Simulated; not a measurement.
## I on Mo(100), hollow start, 2x2 cell: photoemission fingerprints

What would XPS and UPS show for I on Mo(100), hollow start, 2x2 cell? Spin–orbit coupling is left out of the bands throughout.

Main program and level: unnamed code; DFT, PBE, plane-wave PAW, scalar-relativistic; PAW set soft_1.

### Step 1. Starting point

The cell holds 5 atoms: 5 Mo. Cell: a = 3.160 Å, b = 3.160 Å, c = 21.320 Å, α = 90.0°, β = 90.0°, γ = 90.0°. It derives from Mo. Vacuum lies along c.

Structure file:

```cif
data_structure
_symmetry_space_group_name_H-M 'P 1'
_symmetry_Int_Tables_number 1
_cell_length_a 3.1600
_cell_length_b 3.1600
_cell_length_c 21.3200
_cell_angle_alpha 90.000
_cell_angle_beta 90.000
_cell_angle_gamma 90.000
_cell_volume 212.89
loop_
_atom_site_label
_atom_site_type_symbol
_atom_site_fract_x
_atom_site_fract_y
_atom_site_fract_z
_atom_site_occupancy
Mo1 Mo 0.00000 0.00000 0.64822 1
Mo2 Mo 0.50000 0.50000 0.57411 1
Mo3 Mo 0.00000 0.00000 0.50000 1
Mo4 Mo 0.50000 0.50000 0.42589 1
Mo5 Mo 0.00000 0.00000 0.35178 1
```

### Step 2. The clean face

The clean face is the reference for what the added atoms change.

Input file input.yaml:

```yaml
crystal:
  lattice:
    - [3.16, 0.0, 0.0]
    - [0.0, 3.16, 0.0]
    - [0.0, 0.0, 21.32]
  atoms:
    - { symbol: Mo, position: [0.0, 0.0, 0.648217636] }
    - { symbol: Mo, position: [0.5, 0.5, 0.574108818] }
    - { symbol: Mo, position: [0.0, 0.0, 0.5] }
    - { symbol: Mo, position: [0.5, 0.5, 0.425891182] }
    - { symbol: Mo, position: [0.0, 0.0, 0.351782364] }
kpoints:
  mp_grid: { grid: [12, 12, 1] }
scf:
  occupations: { method: fermi_dirac, width: 0.05 }
  n_extra_bands: 12
hamiltonian:
  xc: pbe
  pseudopotentials: { kind: paw, paw: { folder: soft_1 } }
output:
  forces: true
  write_potential: true
  volumetric_format: []
  dos:
    projected: true
    de: 0.05
    e_range: [-30, 12]
    method: { smearing: { sigma: 0.1, scheme: gaussian } }
efield:
  axis: 3
  dipole_correction: true
relax:
  f_tol: 0.03
  max_steps: 50
  constraints: [{ sites: [2, 3, 4] }]
```

Command:

```
$ dft run input.yaml --threads 8 --pin off --max-ram 23552MiB --backend cpu --events-out ev --progress --plain --runs-dir out
```

Numbers of over 12 decimals in the logs are rounded to 6 here.

What it wrote:

```text
scf.n_extra_bands = 12 over 35 filled bands (N_el = 70.0): the run solves 47 bands
Engine: dft, aarch64-unknown-linux-gnu
Pseudopotentials: kind: paw
Pseudopotential: Mo, paw, valence charge 14, recommended cutoff 420 eV (normal), soft_1/Mo.paw
Functional definition: PBE
  parameter kappa = 0.804
  parameter beta = 0.066725
  exchange = pbe_x(kappa = kappa, mu = beta*pi^2/3)
  correlation = pbe_c(beta = beta)
Crystal: 5 atoms, lattice volume = 212.893 Å³
Basis set: ecut = 420 eV, 4207 PW (Γ), exchange–correlation on 48×48×288 points (8 copies of the dense FFT grid, shifted against one another)
Bands: 47, of which v1, the nominal top of the filled ones, is band 35 counted from 1 (34 counted from 0)
Symmetry: 8 space group operations
k-points: 28 of 144
Non-local potential: Mo, projectors of the file, l = 0: 3, l = 1: 2, l = 2: 2, l = 3: 1
PAW form: soft (Blöchl's): semilocal exchange-correlation on the pseudo side does not see the compensation charge
PAW one-centre angular grid: Mo, 590 points (default); XC on 64 Gauss nodes
Initial density: superposition of atomic densities (neutral atoms: chi_scale 0, normalization atom)
Initial wavefunctions: pseudopotential atomic-orbital guess
Functional: x = pbe(κ = 0.804, μ = 0.219515), c = pbe(β = 0.066725)
SCF iter   1: F=—  HF=-24780.893367 eV  |F-HF|=—  |Δ(HF+E_count)|=         —  Δρ=6.83e-2  dr2=4.12e1  ethr=3.10e-3  p=0.000 e·Å  D=7.11e-14 V/Å  ΔV_dip=-0.00 eV  dr2_dipole=2.76e-8  V_vac-E_F(+/−)=5.78/5.78 eV  ⟨swp⟩=9.1  Hψ=6084  notcnv=0  defer=2
efield: sawtooth ramp at fractional position 0.9500 (placed from the atoms, in the widest stretch of the axis that holds none; the zero of the levels goes with the place), width 0.1000; the density the first Hamiltonian is built on has a dipole p = 0.000 e·Å; the dipole correction subtracts the counter field D = 7.11e-14 V/Å, which shifts the + side's vacuum level by -0.00 eV against the − side's; the planar-averaged density in the ramp window peaks in size at 1.9e-6 e/Å³
preconditioner: auto → LDOS  [metal: Δε(μ)=0.003 eV  Ē_g=4.805 eV  σ=0.050 eV  W_gap=0.02  n_scr=42 (ndim 8)  ℏωp=13.9 eV  f_vac=0.525  D(μ)=9.03/eV (n_scr^D=70)  β→1.0]
SCF iter   2: F=—  HF=-24776.542256 eV  |F-HF|=—  |Δ(HF+E_count)|=    4.35e0  Δρ=4.01e-2  dr2=3.83e0  ethr=3.10e-3  p=-0.000 e·Å  D=-8.37e-5 V/Å  ΔV_dip=0.00 eV  dr2_dipole=4.02e-6  V_vac-E_F(+/−)=3.82/3.82 eV  ⟨swp⟩=4.0  Hψ=3583  notcnv=0  defer=44
SCF iter   3: F=—  HF=-24776.085957 eV  |F-HF|=—  |Δ(HF+E_count)|=   4.56e-1  Δρ=1.40e-2  dr2=1.04e0  ethr=3.10e-3  p=-0.000 e·Å  D=-5.16e-5 V/Å  ΔV_dip=0.00 eV  dr2_dipole=2.40e-7  V_vac-E_F(+/−)=4.39/4.39 eV  ⟨swp⟩=3.0  Hψ=2919  notcnv=0  defer=43
SCF iter   4: F=—  HF=-24775.910310 eV  |F-HF|=—  |Δ(HF+E_count)|=   1.76e-1  Δρ=3.89e-3  dr2=7.20e-2  ethr=1.48e-3  p=-0.000 e·Å  D=-2.65e-5 V/Å  ΔV_dip=0.00 eV  dr2_dipole=1.06e-7  V_vac-E_F(+/−)=4.14/4.14 eV  ⟨swp⟩=2.0  Hψ=1968  notcnv=0  defer=45
SCF iter   5: F=—  HF=-24775.896471 eV  |F-HF|=—  |Δ(HF+E_count)|=   1.38e-2  Δρ=1.32e-3  dr2=4.86e-3  ethr=1.03e-4  p=-0.000 e·Å  D=-2.21e-5 V/Å  ΔV_dip=0.00 eV  dr2_dipole=5.95e-8  V_vac-E_F(+/−)=4.06/4.06 eV  ⟨swp⟩=2.4  Hψ=2339  notcnv=0  defer=46
SCF iter   6: F=—  HF=-24775.897532 eV  |F-HF|=—  |Δ(HF+E_count)|=   1.06e-3  Δρ=5.11e-4  dr2=1.60e-3  ethr=6.94e-6  p=-0.000 e·Å  D=-1.02e-5 V/Å  ΔV_dip=0.00 eV  dr2_dipole=5.06e-9  V_vac-E_F(+/−)=4.02/4.02 eV  ⟨swp⟩=2.6  Hψ=2064  notcnv=0  defer=46
SCF iter   7: F=—  HF=-24775.897656 eV  |F-HF|=—  |Δ(HF+E_count)|=   1.24e-4  Δρ=1.56e-4  dr2=9.69e-5  ethr=2.28e-6  p=-0.000 e·Å  D=-5.16e-6 V/Å  ΔV_dip=0.00 eV  dr2_dipole=2.56e-10  V_vac-E_F(+/−)=4.00/4.00 eV  ⟨swp⟩=1.8  Hψ=1395  notcnv=0  defer=46
SCF iter   8: F=-24775.897690 eV  HF=-24775.897702 eV  |F-HF|=1.21e-5  |Δ(HF+E_count)|=   4.58e-5  Δρ=5.53e-5  dr2=1.96e-5  ethr=3.21e-8  p=-0.000 e·Å  D=-1.79e-6 V/Å  ΔV_dip=0.00 eV  dr2_dipole=3.39e-12  V_vac-E_F(+/−)=3.98/3.98 eV  ⟨swp⟩=18.1  Hψ=13555  notcnv=0
SCF 1 converged in 8 iterations: F = -24775.897690 eV  dr2 = 1.96e-5
  greatest PAW one-centre occupation: 0.999 electrons in one spin orbital (limit 2), on the Mo atom at site 1 (counted from 0), in its partial waves of l = 0
relax step   1: F+E_penalty+E_count = -24775.89768970 eV  Δ(F+E_penalty+E_count) = +0.000e0 eV  max|allowed force component| = 1.379e0 eV/Å  Δτ_max = 0.0000 Å  (8 SCF iters, dr2 threshold 2.25e-5 eV, accepted)
Initial density: handed on by an earlier stage of this run
Initial wavefunctions: those handed on with the density
iter 1 solved again at ethr=1.22e-3 eV; its pass at ethr=3.10e-3 eV (dr2=8.56e-1 eV) is discarded
SCF iter   1: F=—  HF=-24776.058246 eV  |F-HF|=—  |Δ(HF+E_count)|=         —  Δρ=1.14e-2  dr2=1.05e0  ethr=1.22e-3  p=-0.000 e·Å  D=-1.80e-6 V/Å  ΔV_dip=0.00 eV  dr2_dipole=2.84e-1  V_vac-E_F(+/−)=4.00/4.00 eV  ⟨swp⟩=1.2  Hψ=4726  notcnv=0  defer=39
efield: sawtooth ramp at fractional position 0.9500 (handed on by an earlier solve), width 0.1000; the density the first Hamiltonian is built on has a dipole p = -0.000 e·Å; the dipole correction subtracts the counter field D = -1.80e-6 V/Å, which shifts the + side's vacuum level by +0.00 eV against the − side's; the planar-averaged density in the ramp window peaks in size at 5.3e-6 e/Å³
preconditioner: auto → LDOS  [metal: Δε(μ)=0.015 eV  Ē_g=4.286 eV  σ=0.050 eV  W_gap=0.08  n_scr=42 (ndim 8)  ℏωp=13.9 eV  f_vac=0.540  D(μ)=7.75/eV (n_scr^D=60)  β→1.0]
SCF iter   2: F=—  HF=-24776.034683 eV  |F-HF|=—  |Δ(HF+E_count)|=   2.36e-2  Δρ=6.39e-3  dr2=2.13e-1  ethr=1.22e-3  p=0.003 e·Å  D=2.17e-3 V/Å  ΔV_dip=-0.05 eV  dr2_dipole=9.86e-3  V_vac-E_F(+/−)=3.93/3.98 eV  ⟨swp⟩=2.5  Hψ=1969  notcnv=0  defer=41
SCF iter   3: F=—  HF=-24776.025817 eV  |F-HF|=—  |Δ(HF+E_count)|=   8.87e-3  Δρ=3.96e-3  dr2=9.24e-2  ethr=3.04e-4  p=0.002 e·Å  D=1.92e-3 V/Å  ΔV_dip=-0.04 eV  dr2_dipole=2.87e-3  V_vac-E_F(+/−)=3.94/3.98 eV  ⟨swp⟩=3.0  Hψ=2264  notcnv=0  defer=45
SCF iter   4: F=—  HF=-24776.019356 eV  |F-HF|=—  |Δ(HF+E_count)|=   6.46e-3  Δρ=1.25e-3  dr2=1.11e-2  ethr=1.32e-4  p=0.003 e·Å  D=2.24e-3 V/Å  ΔV_dip=-0.05 eV  dr2_dipole=7.06e-4  V_vac-E_F(+/−)=3.94/3.99 eV  ⟨swp⟩=2.0  Hψ=1824  notcnv=0  defer=49
SCF iter   5: F=—  HF=-24776.018491 eV  |F-HF|=—  |Δ(HF+E_count)|=   8.65e-4  Δρ=4.23e-4  dr2=1.13e-3  ethr=1.58e-5  p=0.003 e·Å  D=2.82e-3 V/Å  ΔV_dip=-0.06 eV  dr2_dipole=5.24e-5  V_vac-E_F(+/−)=3.93/3.99 eV  ⟨swp⟩=2.0  Hψ=1427  notcnv=0  defer=49
[...]
preconditioner: auto → LDOS  [metal: Δε(μ)=0.039 eV  Ē_g=4.245 eV  σ=0.050 eV  W_gap=0.19  n_scr=42 (ndim 8)  ℏωp=13.9 eV  f_vac=0.538  D(μ)=7.11/eV (n_scr^D=52)  β→1.0]
SCF iter   2: F=—  HF=-24776.045651 eV  |F-HF|=—  |Δ(HF+E_count)|=   2.49e-3  Δρ=1.84e-3  dr2=2.13e-2  ethr=3.63e-4  p=0.005 e·Å  D=4.51e-3 V/Å  ΔV_dip=-0.10 eV  dr2_dipole=1.98e-3  V_vac-E_F(+/−)=3.90/4.00 eV  ⟨swp⟩=2.1  Hψ=1735  notcnv=0  defer=41
SCF iter   3: F=—  HF=-24776.045464 eV  |F-HF|=—  |Δ(HF+E_count)|=   1.88e-4  Δρ=1.74e-3  dr2=1.63e-2  ethr=3.04e-5  p=0.005 e·Å  D=4.29e-3 V/Å  ΔV_dip=-0.09 eV  dr2_dipole=1.23e-4  V_vac-E_F(+/−)=3.91/4.00 eV  ⟨swp⟩=2.1  Hψ=2069  notcnv=0  defer=41
SCF iter   4: F=—  HF=-24776.044085 eV  |F-HF|=—  |Δ(HF+E_count)|=   1.38e-3  Δρ=2.36e-4  dr2=3.09e-4  ethr=2.33e-5  p=0.005 e·Å  D=4.23e-3 V/Å  ΔV_dip=-0.09 eV  dr2_dipole=2.20e-5  V_vac-E_F(+/−)=3.91/4.00 eV  ⟨swp⟩=2.0  Hψ=1500  notcnv=0  defer=41
SCF iter   5: F=-24776.044047 eV  HF=-24776.044058 eV  |F-HF|=1.11e-5  |Δ(HF+E_count)|=   2.68e-5  Δρ=7.56e-5  dr2=2.13e-5  ethr=4.87e-8  p=0.005 e·Å  D=4.00e-3 V/Å  ΔV_dip=-0.09 eV  dr2_dipole=1.59e-8  V_vac-E_F(+/−)=3.91/4.00 eV  ⟨swp⟩=16.0  Hψ=12903  notcnv=0
SCF 3 converged in 5 iterations: F = -24776.044047 eV  dr2 = 2.13e-5
relax step   3: F+E_penalty+E_count = -24776.04404663 eV  Δ(F+E_penalty+E_count) = -2.565e-2 eV  max|allowed force component| = 8.249e-2 eV/Å  Δτ_max = 0.0470 Å  (5 SCF iters, dr2 threshold 3.41e-5 eV, accepted)
[...]
relax step   4: F+E_penalty+E_count = -24776.04366310 eV  Δ(F+E_penalty+E_count) = +3.835e-4 eV  max|allowed force component| = 9.282e-2 eV/Å  Δτ_max = 0.0196 Å  (8 SCF iters, rejected (line search))
SCF iter   1: F=—  HF=-24776.044817 eV  |F-HF|=—  |Δ(HF+E_count)|=         —  Δρ=1.42e-3  dr2=2.90e-2  ethr=4.68e-4  p=0.005 e·Å  D=4.18e-3 V/Å  ΔV_dip=-0.09 eV  dr2_dipole=9.37e-3  V_vac-E_F(+/−)=3.91/3.99 eV  ⟨swp⟩=2.0  Hψ=1999  notcnv=0  defer=42
efield: sawtooth ramp at fractional position 0.9500 (handed on by an earlier solve), width 0.1000; the density the first Hamiltonian is built on has a dipole p = 0.005 e·Å; the dipole correction subtracts the counter field D = 4.18e-3 V/Å, which shifts the + side's vacuum level by -0.09 eV against the − side's; the planar-averaged density in the ramp window peaks in size at 6.3e-6 e/Å³
preconditioner: auto → LDOS  [metal: Δε(μ)=0.035 eV  Ē_g=4.243 eV  σ=0.050 eV  W_gap=0.17  n_scr=42 (ndim 8)  ℏωp=13.9 eV  f_vac=0.538  D(μ)=7.23/eV (n_scr^D=60)  β→1.0]
SCF iter   2: F=—  HF=-24776.044291 eV  |F-HF|=—  |Δ(HF+E_count)|=   5.25e-4  Δρ=6.12e-4  dr2=3.51e-3  ethr=4.15e-5  p=0.005 e·Å  D=4.44e-3 V/Å  ΔV_dip=-0.09 eV  dr2_dipole=5.82e-4  V_vac-E_F(+/−)=3.90/4.00 eV  ⟨swp⟩=1.0  Hψ=1540  notcnv=0  defer=43
SCF iter   3: F=—  HF=-24776.044269 eV  |F-HF|=—  |Δ(HF+E_count)|=   2.19e-5  Δρ=6.14e-4  dr2=2.21e-3  ethr=5.02e-6  p=0.005 e·Å  D=4.24e-3 V/Å  ΔV_dip=-0.09 eV  dr2_dipole=6.56e-5  V_vac-E_F(+/−)=3.91/4.00 eV  ⟨swp⟩=2.0  Hψ=1668  notcnv=0  defer=43
SCF iter   4: F=—  HF=-24776.044109 eV  |F-HF|=—  |Δ(HF+E_count)|=   1.60e-4  Δρ=9.68e-5  dr2=4.57e-5  ethr=3.16e-6  p=0.005 e·Å  D=4.21e-3 V/Å  ΔV_dip=-0.09 eV  dr2_dipole=4.88e-8  V_vac-E_F(+/−)=3.91/4.00 eV  ⟨swp⟩=2.0  Hψ=1520  notcnv=0  defer=43
SCF iter   5: F=—  HF=-24776.044338 eV  |F-HF|=—  |Δ(HF+E_count)|=   2.29e-4  Δρ=2.69e-5  dr2=2.88e-6  ethr=6.54e-8  p=0.005 e·Å  D=4.11e-3 V/Å  ΔV_dip=-0.09 eV  dr2_dipole=4.14e-8  V_vac-E_F(+/−)=3.91/4.00 eV  ⟨swp⟩=3.0  Hψ=1861  notcnv=0  defer=43
SCF iter   6: F=—  HF=-24776.044338 eV  |F-HF|=—  |Δ(HF+E_count)|=   3.65e-7  Δρ=7.87e-6  dr2=3.30e-7  ethr=4.11e-9  p=0.005 e·Å  D=4.03e-3 V/Å  ΔV_dip=-0.09 eV  dr2_dipole=3.07e-8  V_vac-E_F(+/−)=3.91/4.00 eV  ⟨swp⟩=2.0  Hψ=1756  notcnv=0  defer=43
SCF iter   7: F=—  HF=-24776.044338 eV  |F-HF|=—  |Δ(HF+E_count)|=   2.65e-8  Δρ=3.82e-6  dr2=1.11e-7  ethr=1.43e-10  p=0.005 e·Å  D=3.96e-3 V/Å  ΔV_dip=-0.08 eV  dr2_dipole=4.70e-9  V_vac-E_F(+/−)=3.91/3.99 eV  ⟨swp⟩=13.9  Hψ=10066  notcnv=0
SCF iter   8: F=-24776.044338 eV  HF=-24776.044338 eV  |F-HF|=5.78e-9  |Δ(HF+E_count)|=   5.25e-9  Δρ=1.29e-6  dr2=1.01e-8  ethr=1.43e-10  p=0.005 e·Å  D=3.92e-3 V/Å  ΔV_dip=-0.08 eV  dr2_dipole=3.20e-10  V_vac-E_F(+/−)=3.91/3.99 eV  ⟨swp⟩=9.4  Hψ=7989  notcnv=0
SCF 5 converged in 8 iterations: F = -24776.044338 eV  dr2 = 1.01e-8
relax step   5: F+E_penalty+E_count = -24776.04433823 eV  Δ(F+E_penalty+E_count) = -2.916e-4 eV  max|allowed force component| = 1.345e-3 eV/Å  Δτ_max = 0.0073 Å  (8 SCF iters, accepted)
NSCF: frozen V_eff on 28 k-points
the band table was solved once a step of the walk had ended and its energy, with any forces and stress, was formed, with the checks that follow a solve (5899 applications of the Hamiltonian). They found nothing against the state; the energy, forces and stress were not computed again (output.eigenvalues in the input reference)
WARN: The output density's exchange-correlation potential varies sharply where the density is thin. Do not read a vacuum level from v_tot or v_xc, or from such a field of the output density. On a cell that repeats whose density bears no net charge and no dipole along the vacuum's axis use v_es (v_loc + v_h of the components); under efield.dipole_correction with no amplitude use v_es + v_field, which holds any externa [...]
SCF converged after 8 iterations
Free energy (F): -24776.044338 eV
Harris-Foulkes:  -24776.044338 eV  (|F-HF|=5.78e-9)
Internal energy: -24775.984905 eV  (E = F + TS)
E sigma→0 (E₀):  -24776.014622 eV
Entropy (-TS):   -0.059433 eV (-11.887 meV/atom)
Fermi energy:    5.306302 eV
Dipole field:    D = 0.003897 V/Å  (p = 0.004585 e·Å, saw-weighted, corrected)
Work function:   Φ+ = 3.9116 eV   Φ− = 3.9947 eV
Levels:          The Fermi level and band energies are counted from a zero that moves with the ramp; work functions are not
--- Per-component energies (eV) ---
  E_band       = -1360.833540
  E_kinetic    = 2102.162017
  E_local      = -68026.190044  (includes V_loc(G=0)·N_el)
  E_nonlocal   = 746.124972
  E_hartree    = 32853.726945
  E_xc         = -874.910256
  E_vxc        = -1090.048969  (∫ρ·V_xc dr)
  E_paw        = -16060.192922  (= ΣΔE_a)
  E_vpaw       = -800.358810  (= ΣTr[D̂ρ^β])
  E_aug_tail   = 0.000245  (compensation charges beyond the density's cutoff)
  E_efield     = 0.000009  (sawtooth field / dipole correction)
  E_vefield    = 0.005232  (∫n·V_field dr)
  E_ewald      = 24483.294128
  E_smearing   = -0.059433  (= −TS)
  E_closure    = 0.000000  (closes the sum)
  Σ components = -24776.044338   (vs F -24776.044338, Δ=0.00e0)
--- Forces (eV/Å), atoms counted from 1 ---
  atom   1  Mo     0.00000000     0.00000000     0.00134452
  atom   2  Mo    -0.00000000     0.00000000    -0.00053414
  atom   3  Mo    -0.00000000    -0.00000000    -0.37003123
  atom   4  Mo    -0.00000000     0.00000000    -0.84027758
  atom   5  Mo     0.00000000    -0.00000000     1.20950826
  max |Σ_I F_I| component: 9.83e-6 eV/Å
--- Band table (eV; the first three rows and the last of 28) ---
  k-point 0: bands = [... 31 lower, 4.5187, 4.5187, 5.0357, 5.1443, 5.2262, 5.2262, 5.2343, 5.2713, ... 8 higher]
  k-point 1: bands = [... 31 lower, 4.5169, 4.6454, 4.8138, 4.8178, 5.2567, 5.3319, 5.6084, 5.7765, ... 8 higher]
  k-point 2: bands = [... 31 lower, 4.3714, 4.5813, 4.5892, 4.6772, 5.4955, 5.7152, 5.8449, 5.9185, ... 8 higher]
  k-point 27: bands = [... 31 lower, 4.6496, 4.6496, 6.6816, 6.8130, 7.0886, 7.0886, 7.2476, 7.4120, ... 8 higher]
--- Relaxed structure (5 steps of the walk, 4 accepted, 0 SCFs on fresh bases) ---
  F+E_penalty+E_count = -24776.04433823 eV   max|allowed force component| = 1.345e-3 eV/Å
  atoms:
    - { symbol: Mo, position: [-8.961411798092914e-18, 0, 0.641381] }
    - { symbol: Mo, position: [0.500000, 0.500000, 0.576463] }
    - { symbol: Mo, position: [0.0, 0.0, 0.5] }
    - { symbol: Mo, position: [0.500000, 0.500000, 0.425891] }
    - { symbol: Mo, position: [0.0, 0.0, 0.351782364] }
```

Wall time 13 s (8 threads of Arm Neoverse V2, shared host); peak memory 0.85 GiB; 96 s of CPU time.

The steps of the relaxation:

```tsv
step	energy less that of the first step (eV)	largest force component (eV/Å)
1	0.0000	1.3785
2	-0.1207	0.7387
3	-0.1464	0.0825
4	-0.1460	0.0928
5	-0.1466	0.0013
```

Relaxation step 4 was tried and not accepted.

The run keeps the 8 symmetry operations that it works with, so distortions that break them were not tested.

The atoms that moved most (Å):

```tsv
atom	dx	dy	dz	length
Mo1	0.000	0.000	-0.146	0.146
Mo2	0.000	0.000	0.050	0.050
```

This step gave:

```yaml
free_energy: -24776.0443 eV
energy_at_zero_smearing: -24776.0146 eV
smearing_term_ts: 0.05943 eV
fermi_energy: 5.306 eV
symmetry_operations: 8
zero_of_energy: Fermi level
share_of_occupied_states_in_no_projected_shell: 0.0117 of the occupied states in the window
dos_at_the_fermi_level: 7.386 states/eV/cell
work_function_upper_face: 3.911 eV
work_function_lower_face: 3.995 eV
```

From the Fermi level. The planar mean, electrostatic potential by z:

```tsv
z (Å)	planar mean, electrostatic potential (eV)
0.0	3.95
0.5	3.97
1.0	3.99
1.5	3.99
2.0	3.99
2.5	3.99
3.0	3.99
3.5	3.99
4.0	3.98
4.5	3.94
5.0	3.83
5.5	3.51
6.0	2.58
6.5	-0.228
7.0	-8.97
7.5	-15.1
8.0	-10.7
8.5	-9.81
9.0	-15.4
9.5	-12.2
10.0	-9.53
10.5	-15.1
11.0	-13.1
11.5	-8.24
12.0	-13.8
12.5	-15.2
13.0	-12.3
13.5	-15.2
14.0	-12.2
14.5	-2.52
15.0	1.95
15.5	3.25
16.0	3.69
16.5	3.83
17.0	3.89
17.5	3.90
18.0	3.91
18.5	3.91
19.0	3.91
19.5	3.91
20.0	3.91
20.5	3.92
21.0	3.94
```

Recipe: projected DOS times atomic cross section and asymmetry factor (unpolarised light, 54.7° from the beam), occupied states only, Fermi edge at 77 K, a Lorentzian width of 0.1 eV growing by 0 eV per eV of binding energy, and a resolution of 0.3 eV. Each atom is damped by exp[−depth/(λ cos θ)], θ = 0° from the normal, λ from the universal curve. Curves are cut 10 eV under the photon energy, above any shell that the free atom's threshold puts out of reach, or at the lower edge of the window: 8.2 eV at 21.2 eV, 8.2 eV at 100 eV, 8.2 eV at 1486.7 eV and 8.2 eV at 5950 eV. Matrix elements of the solid and inelastic losses aren't modelled, nor non-dipole terms, which matter above 3 keV.

How the area divides among the shells (%):

```tsv
shell	21.2 eV	100 eV	1486.7 eV	5950 eV
Mo 5s	0.1	8.7	3.5	20.4
Mo 4d	99.9	90.9	96.3	78.8
```

Cross sections used, in Mb an electron:

```tsv
shell	21.2 eV	100 eV	1486.7 eV	5950 eV
Mo 5s	0.022	0.014	2.2e-4	1.5e-5
Mo 4d	5.0	0.021	8.4e-4	8.0e-6
```

At the Fermi level the DOS is 7.39 states/eV a cell, and on the broadened curves Mo 4d holds 87 % of the total there.

[end of part 1 of 4]

[Logs are printed without paths, hosts, clocks, repeated set-up lines and the standing remarks that a program may print on its own settings, such as how far it seeks lower states.]

[Hosts, paths, dates, database ids (printed as entryN), source tags and the programs' standing remarks are cut or masked in the printed files.]

[Maps of the electrostatic potential energy from the program leave out the sawtooth potential of an applied field or a dipole correction, so their vacuum need not be flat; work functions include it.]
